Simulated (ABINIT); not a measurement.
# Excitons of AlN (P6_3mc): kernels and approximations

Aim: the absorption spectrum of AlN (P6_3mc) with electron-hole interaction, and what each part of the kernel does.

Program: ABINIT 10.8.3. Level of theory: PBE and many-body steps on it, plane waves. Results are calculated unless marked as measured.

The database entry behind the starting cell differs from later determinations by our own check (inner coordinate u about 0.002 short), so it need not match the best structure at ambient conditions.

## Step 1: Set-up

It takes space group P6_3mc (No. 186, hexagonal). Conventional cell: a = 3.113 Å, b = 3.113 Å, c = 4.981 Å, α = 90.00°, β = 90.00°, γ = 120.00°. Nearest to Al lie 4 N at 1.89 Å. Nearest to N lie 4 Al at 1.89 Å. Farther neighbours and most contacts between anions are not listed.

The cell and positions come from the Crystallography Open Database and are kept as given unless a step says otherwise.

## Step 2: Empty states on the mesh, 6×6×4 mesh, 129 bands

This step: ABINIT 10.8.3; DFT, PBE, plane waves, norm-conserving pseudopotentials.

The sums over transitions need many empty states on a uniform mesh; this step solves for them.

Contents of run.abi:

```
acell 3*1.0 Angstrom
rprim 
  3.113000000011 -0.000000000003 0.000000000000
  -1.556500000003 2.695937081992 0.000000000000
  0.000000000000 0.000000000000 4.981000000000
ntypat 2
znucl 13 7
natom 4
typat 1 1 2 2
xred 
  0.333333333333 0.666666666667 0.000000000000
  0.666666666667 0.333333333333 0.500000000000
  0.333333333333 0.666666666667 0.380000000000
  0.666666666667 0.333333333333 0.880000000000
pp_dirpath "pseudos"
pseudos "Al.upf, N.upf"
ecut 36
ngkpt 6 6 4
nshiftk 1
shiftk 0 0 0
kptopt 1
chksymbreak 0
irdden 1
istwfk *1
nband 129
prtvol 0
optdriver 6
gwr_task "HDIAGO"
paral_kgb 0
occopt 1
indata_prefix "in"
outdata_prefix "out"
tmpdata_prefix "tmp"
```

On the command line:

```
$ OMP_NUM_THREADS=1 mpirun -n 8 abinit run.abi > log
```

The log of the run:

```text
.Version 10.8.3 of ABINIT. v10.8.2 released Aug 2026.

 Symmetries : space group P6_3 m c (#186); Bravais hP (primitive hexag.)
[... echo of the input left out ...]
== DATASET  1 ==================================================================
-   mpi_nproc: 8, omp_nthreads: 1 (-1 if OMP is not activated)

--- !DatasetInfo
iteration_state: {dtset: 1, }
dimensions: {natom: 4, nkpt: 21, mband: 129, nsppol: 1, nspinor: 1, nspden: 1, mpw: 2934, }
cutoff_energies: {ecut:  36.0, pawecutdg:  -1.0, }
[...]
Direct band gap semiconductor
 Fundamental gap:     4.220 (eV)
   VBM:     5.314 (eV) at k: [ 0.0000E+00,  0.0000E+00,  0.0000E+00]
   CBM:     9.535 (eV) at k: [ 0.0000E+00,  0.0000E+00,  0.0000E+00]
 Direct gap:         4.220 (eV) at k: [ 0.0000E+00,  0.0000E+00,  0.0000E+00]

== END DATASET(S) ==============================================================
================================================================================

 -outvars: echo values of variables after computation  --------
           etotal      0.0000000000E+00
            nband         129
             nkpt          21
          spgroup         186
 [... the other variables as echoed above ...]

 Calculation completed.
```

Wall time 2.4 min (8 MPI ranks of Arm Neoverse N1, shared host); peak memory 4.1 GiB.

This step gave:

```yaml
gap: 4.220 eV
k_of_the_valence_top: 0, 0, 0
k_of_the_conduction_bottom: 0, 0, 0
least_direct_gap: 4.220 eV
k_points_computed: 21
lowest_point_of_the_top_converged_band_above_the_valence_top: 99.8843 eV
```

On this mesh the gap is 4.220 eV.

The density comes from a self-consistent run that is not shown.

## Step 3: Screening, 6×6×4 mesh, 121 bands, screening to 179.6 eV

The RPA dielectric matrix is built and inverted for each q.

This step: RPA screening on PBE, plane waves, norm-conserving pseudopotentials.

Changes to run.abi since step 2:

```diff
@@ -22,10 +22,11 @@
 chksymbreak 0
-irdden 1
 istwfk *1
-nband 129
-prtvol 0
-optdriver 6
-gwr_task "HDIAGO"
-paral_kgb 0
 occopt 1
+irdwfk 1
+optdriver 3
+nband 121
+ecuteps 6.6
+inclvkb 2
+awtr 1
+symchi 1
 indata_prefix "in"
```

The log of the run:

```text
.Version 10.8.3 of ABINIT. v10.8.2 released Aug 2026.

 Symmetries : space group P6_3 m c (#186); Bravais hP (primitive hexag.)
[... echo of the input left out ...]
== DATASET  1 ==================================================================
-   mpi_nproc: 8, omp_nthreads: 1 (-1 if OMP is not activated)

--- !DatasetInfo
iteration_state: {dtset: 1, }
dimensions: {natom: 4, nkpt: 21, mband: 121, nsppol: 1, nspinor: 1, nspden: 1, mpw: 2934, }
cutoff_energies: {ecut:  36.0, pawecutdg:  -1.0, }
[...]
--------------------------------------------------------------------------------
[... chi0 elements left out ...]
 For q-point:  0.000010 0.000020 0.000030
  dielectric constant =   4.2142
  dielectric constant without local fields =   4.6416

  Average fulfillment of the sum rule on Im[epsilon] for q-point    1 :     83.59  [%]
[... wings left out ...]
  q-point number  2        q = ( 0.166667, 0.000000, 0.000000) [r.l.u.]
--------------------------------------------------------------------------------
[... chi0 elements left out ...]
  Average fulfillment of the sum rule on Im[epsilon] for q-point    2 :     90.78  [%]

 [... 19 further q-points ...]
```

Elapsed: 1.9 min, on 8 MPI ranks; peak memory 1.7 GiB; 15 min of CPU time.

This step gave:

| Quantity | Value |
| --- | --- |
| ε∞ with local fields, on this mesh, along the program's q direction | 4.214 |
| the same without local fields | 4.642 |
| plasma frequency | 22.97 eV |
| plane waves in the screening matrix | 233 |

Local fields lower ε∞ by 9 %.

## Step 4: Self-energy, 6×6×4 mesh, 121 bands, screening to 179.6 eV

The self-energy is evaluated for the states that the input lists, and the levels follow from it, in one-shot runs by the linearised quasiparticle equation.

This step: G0W0 on PBE, plane waves, norm-conserving pseudopotentials.

Changes to run.abi since step 3:

```diff
@@ -25,8 +25,15 @@
 irdwfk 1
-optdriver 3
+optdriver 4
 nband 121
+gwcalctyp 0
+ecutsigx 36
+symsigma 1
+nkptgw 1
+kptgw 
+  0.0000000000 0.0000000000 0.0000000000
+bdgw 
+  6 10
 ecuteps 6.6
-inclvkb 2
-awtr 1
-symchi 1
+irdscr 1
+ppmodel 1
 indata_prefix "in"
```

The log of the run:

```text
.Version 10.8.3 of ABINIT. v10.8.2 released Aug 2026.

 Symmetries : space group P6_3 m c (#186); Bravais hP (primitive hexag.)
[... echo of the input left out ...]
== DATASET  1 ==================================================================
-   mpi_nproc: 8, omp_nthreads: 1 (-1 if OMP is not activated)

--- !DatasetInfo
iteration_state: {dtset: 1, }
dimensions: {natom: 4, nkpt: 21, mband: 121, nsppol: 1, nspinor: 1, nspden: 1, mpw: 2934, }
cutoff_energies: {ecut:  36.0, pawecutdg:  -1.0, }
[...]
8   5.314 -17.078 -21.024   3.076   0.788  -0.269 -17.764  -0.686   4.628
        9   9.535 -12.527  -8.048  -3.664   0.818  -0.222 -11.861   0.667  10.201
       10  11.990 -10.836  -5.799  -4.204   0.827  -0.209 -10.147   0.689  12.679

== END DATASET(S) ==============================================================
================================================================================

 -outvars: echo values of variables after computation  --------
           etotal      0.0000000000E+00
            nband         121
             nkpt          21
          spgroup         186
 [... the other variables as echoed above ...]

 Calculation completed.
```

Run time: 11 s. Hardware: 8 MPI ranks; peak memory 1.7 GiB; 88 s of CPU time.

This step gave:

```
G0W0 gap on the points computed              : 5.573 eV
starting gap on the mesh                     : 4.220 eV
k of the valence top                         : 0, 0, 0
k of the conduction bottom                   : 0, 0, 0
least direct G0W0 gap on the computed points : 5.573 eV
```

The gap on the mesh goes from 4.22 eV to 5.57 eV, a correction of +1.35 eV.

The gap opens by 1.353 eV; the next steps shift the empty bands rigidly by 1.353 eV.

## Step 5: Excitons

Light makes an electron and a hole together. The Bethe-Salpeter equation adds their screened attraction and their exchange, in a window of bands around the gap.

This step: Bethe-Salpeter equation on PBE with a scissors shift, plane waves, norm-conserving pseudopotentials.

Changes to run.abi since step 4:

```diff
@@ -25,15 +25,17 @@
 irdwfk 1
-optdriver 4
-nband 121
-gwcalctyp 0
-ecutsigx 36
-symsigma 1
-nkptgw 1
-kptgw 
-  0.0000000000 0.0000000000 0.0000000000
-bdgw 
-  6 10
-ecuteps 6.6
+optdriver 99
+bs_calctype 1
+mbpt_sciss 1.353 eV
+bs_loband 5
+nband 12
+bs_exchange_term 1
+bs_coulomb_term 11
+bs_coupling 0
+bs_algorithm 1
+bs_freq_mesh 0 12 0.1 eV
+zcut 0.15 eV
+ecuteps 4
+ecutwfn 18
+inclvkb 2
 irdscr 1
-ppmodel 1
 indata_prefix "in"
```

The log of the run:

```text
.Version 10.8.3 of ABINIT. v10.8.2 released Aug 2026.

 Symmetries : space group P6_3 m c (#186); Bravais hP (primitive hexag.)
[... echo of the input left out ...]
== DATASET  1 ==================================================================
-   mpi_nproc: 8, omp_nthreads: 1 (-1 if OMP is not activated)

--- !DatasetInfo
iteration_state: {dtset: 1, }
dimensions: {natom: 4, nkpt: 21, mband: 12, nsppol: 1, nspinor: 1, nspden: 1, mpw: 1061, }
cutoff_energies: {ecut:  18.0, pawecutdg:  -1.0, }
electrons: {nelect:   1.60000000E+01, charge:   0.00000000E+00, occopt:   1.00000000E+00, tsmear:   1.00000000E-02, }

 Exciton: Calculation of dielectric properties by solving the Bethe-Salpeter equation
 in frequency domain and reciprocal space on a transitions basis set.
 Based on a program developed by L. Reining, V. Olevano, F. Sottile,
 S. Albrecht, and G. Onida. Incorporated in ABINIT by M. Giantomassi.

.Using double precision arithmetic ; gwpc =  8

[... cell and pseudopotentials left out ...]
--------------------------------------------------------------------------------

 ==== K-mesh for the wavefunctions ====
 Number of points in the irreducible wedge :    21
[... list of points left out ...]
 Together with 12 symmetry operations and time-reversal symmetry
 yields   144 points in the full Brillouin Zone.

 ==== Q-mesh for the screening function ====
 Number of points in the irreducible wedge :    21
[... list of points left out ...]
 Together with 12 symmetry operations and time-reversal symmetry
 yields   144 points in the full Brillouin Zone.

 vcoul_init : cutoff-mode = AUXILIARY_FUNCTION
 q-points for optical limit:   1
     1)      0.000010    0.000020    0.000030
 setmesh: FFT mesh size selected  =    18x   18x   30
          total number of points  =         9720

 ==== Fundamental parameters for the solution of the Bethe-Salpeter equation: ====
 Algorithm: Direct diagonalization.
 Dimension of the v, W matrices,  npweps  = 111
 Cutoff for the wavefunctions,    npwwfn  = 1061
 Number of k-points in the IBZ,   nkibz   = 21
 Highest empty band included,     nband   = 12
 === Spin UP ===
 Number of resonant transitions          2304
 Lowest occupied state                   5
 Highest occupied state                  8
 Lowest unoccupied state                 9
 Highest unoccupied state                12
 Minimum frequency [eV]           Emin    =   0.00
 Maximum frequency [eV]           Emax    =  12.00
 Frequency step [eV]              dE      =   0.10
 Lorentzian broadening [eV]       eta     =   0.15
 RPA L0 with KS energies and KS wavefunctions
 Scissors operator energy [eV] =          1.35
 Local fields effects (v term) included
 Excitonic effects (W term) included
 Full W_GG' included
 W is read from an external SCR file
 Resonant-only calculation (Hermitian case)

 Calculating epsilon_Macro(q-->0,w), along the following directions:
 q = (  0.810828  0.000000  0.000000) [r.l.u.]
 q = (  0.000000  0.810828  0.000000) [r.l.u.]
 q = (  0.000000  0.000000  1.498082) [r.l.u.]
 q = (  0.936264 -0.468132  0.000000) [r.l.u.]
 q = ( -0.000000  0.810828  0.000000) [r.l.u.]
 q = (  0.000000  0.000000  1.498082) [r.l.u.]
 Number of electrons calculated from density =   15.9910; Expected =   16.0000
 average of density, n =  0.056686
 r_s =    1.6149
 omega_plasma =   22.9664 [eV]

. Writing resonant excitonic Hamiltonian on file out_BSR; file size=   0.04 [Gb].
 Direct diagonalization of the resonant excitonic Hamiltonian, Matrix size= 2304
. Using LAPACK sequential version.
 Excitonic eigenvalues in eV up to n=   32
   5.03998   5.21297   5.21322   5.85882   6.23537   6.23666   6.28341   6.28351
   6.32855   6.45161   6.45260   6.53423   6.53616   6.53989   6.54012   6.54072
   6.55578   6.56213   6.56775   6.60924   6.70282   6.71376   6.74123   6.74136
   6.77544   6.78186   6.81291   6.82986   6.83034   6.83180   7.01734   7.03112

 First excitonic eigenvalue=    5.04 [eV]
 Last  excitonic eigenvalue=   14.76 [eV]

 GW  direct gap       5.57  0.00 [eV]
 EXC direct gap       5.04  0.00 [eV]
 EXC binding energy   0.53  0.00 [eV]

 Excitonic eigenvalues up to the GW energy gap [eV]
  1 (  5.04  0.00)
  2 (  5.21  0.00)
  3 (  5.21  0.00)

 Macroscopic dielectric function:
 omega [eV] <KS_RPA_nlf>  <GW_RPA_nlf>  <BSE>
   0.0000   3.7101   0.0000   3.3097   0.0000   3.6992   0.0000
   0.1000   3.7106   0.0014   3.3100   0.0008   3.6997   0.0014
   0.2000   3.7120   0.0029   3.3108   0.0017   3.7011   0.0028
   0.3000   3.7144   0.0043   3.3122   0.0025   3.7034   0.0042
   0.4000   3.7177   0.0057   3.3142   0.0034   3.7066   0.0056
   0.5000   3.7220   0.0072   3.3168   0.0043   3.7108   0.0070
   0.6000   3.7273   0.0087   3.3199   0.0051   3.7159   0.0084
   0.7000   3.7336   0.0102   3.3236   0.0060   3.7220   0.0099
   0.8000   3.7409   0.0117   3.3279   0.0069   3.7291   0.0114
   0.9000   3.7492   0.0133   3.3328   0.0078   3.7371   0.0129

 Writing KS-RPA macroscopic dielectric function without local fields to file: out_RPA_NLF_MDF
 Writing GW-RPA macroscopic dielectric function without local fields to file: out_GW_NLF_MDF
 Writing EXC Macroscopic dielectric function to file: out_EXC_MDF

== END DATASET(S) ==============================================================
================================================================================

 -outvars: echo values of variables after computation  --------
           etotal      0.0000000000E+00
            nband          12
             nkpt          21
          spgroup         186
 [... the other variables as echoed above ...]

 Calculation completed.
```

Run time: 2.9 min. Hardware: 8 MPI ranks; peak memory 0.81 GiB; 23 min of CPU time.

Numbers from this step:

```
direct gap of the transition levels                            : 5.573 eV
transitions in the window                                      : 2304
first strong exciton (over a fiftieth of the strongest listed) : 5.040 eV
lowest state                                                   : 5.040 eV
binding of the lowest state below the direct gap               : 0.5330 eV
Coulomb term of one mesh cell                                  : 0.5335 eV
```

The binding is 1.00 times the screened Coulomb term of one mesh cell (0.53 eV), so it is not shown settled.

The lowest state lies at 5.040 eV, 0.533 eV under the direct gap.

Lines within 3 meV are set at the lowest of them, and the highest group, which the list may cut short, is left out. Lines of the exciton spectrum (strongest = 100):

| position (eV) | lines merged | oscillator strength, relative |
| --- | --- | --- |
| 5.040 | 1 | 23 |
| 5.213 | 2 | 49 |
| 5.859 | 1 | 0.0 |
| 6.235 | 2 | 100 |
| 6.283 | 2 | 0.0 |
| 6.329 | 1 | 97 |
| 6.452 | 2 | 0.1 |
| 6.534 | 2 | 62 |

Mean over the three Cartesian directions of q; broadening 0.15 eV; transition window only. Limits: finite bands, cutoff and mesh; exciton not shown settled in the k mesh. The ε₂ by photon energy; read off at these points:

```
photon energy (eV)      BSE  no electron-hole interaction  Kohn-Sham, no shift
              0.00        0                             0                    0
              0.30  0.00417                       0.00257               0.0043
              0.60  0.00847                       0.00513               0.0087
              1.00   0.0144                        0.0087               0.0149
              1.30   0.0193                        0.0116                 0.02
              1.60   0.0247                        0.0146               0.0256
              1.90   0.0307                        0.0179               0.0320
              2.30   0.0402                        0.0228               0.0424
              2.60   0.0488                        0.0270               0.0522
              2.90   0.0593                        0.0319                0.065
              3.20   0.0725                        0.0375               0.0828
              3.50     0.09                        0.0443                0.112
              3.90    0.125                        0.0558                0.219
              4.20    0.170                        0.0675                0.688
              4.50    0.260                        0.0838                0.693
              4.80    0.557                         0.110                0.369
              5.10     1.78                         0.162                0.517
              5.20     2.06                         0.197                0.671
              5.50    0.858                         0.566                 1.83
              5.80     1.05                         0.849                 2.40
              6.10     3.28                         0.378                 2.67
              6.30     6.67                         0.406                 5.12
              6.40     5.80                         0.469                 6.59
              6.80     5.97                          1.69                 5.72
              7.10     11.6                          2.56                 8.11
              7.40     6.65                          2.56                 8.88
              7.70     8.29                          5.91                 7.93
              7.90     9.75                          5.73                 6.77
              8.00     9.10                          5.42                 6.67
              8.40     5.90                          6.96                 5.28
              8.70     4.69                          9.41                 5.16
              9.00     3.96                          8.06                 4.65
              9.30     3.69                          6.69                 3.79
              9.60     4.54                          5.88                 4.30
             10.00     2.82                          5.16                 4.93
             10.30     3.41                          5.46                 5.81
             10.60     3.47                          3.75                 4.57
             10.80     4.13                          3.66                 5.13
             10.90     3.88                          4.03                 4.63
             11.30     3.13                          4.47                 2.59
             11.60     3.10                          5.98                 2.46
             11.90     1.67                          4.31                 2.58
```

[end of part 1 of 3]

[Paths, hosts, dates, memory and timing lines, banners, echoed tables and standing remarks are left out of the program output.]

[Logs are printed without paths, hosts, clocks, repeated set-up lines and the standing remarks that a program may print on its own settings, such as how far it seeks lower states.]

[Runs of the session that timed out or met a known fault of the program may be left out.]

[Hosts, paths, dates, database ids (printed as entryN), source tags and the programs' standing remarks are cut or masked in the printed files.]

[G0W0 gaps are taken among the corrected bands and points alone; a level outside them can change the order at an edge.]

[Where the unnamed code stands beside ABINIT at settings called matched, ABINIT's density can come from a denser mesh and the files from another edition; pairs whose starting gaps differed by over 0.03 eV were left out, so agreement reads better than it is.]
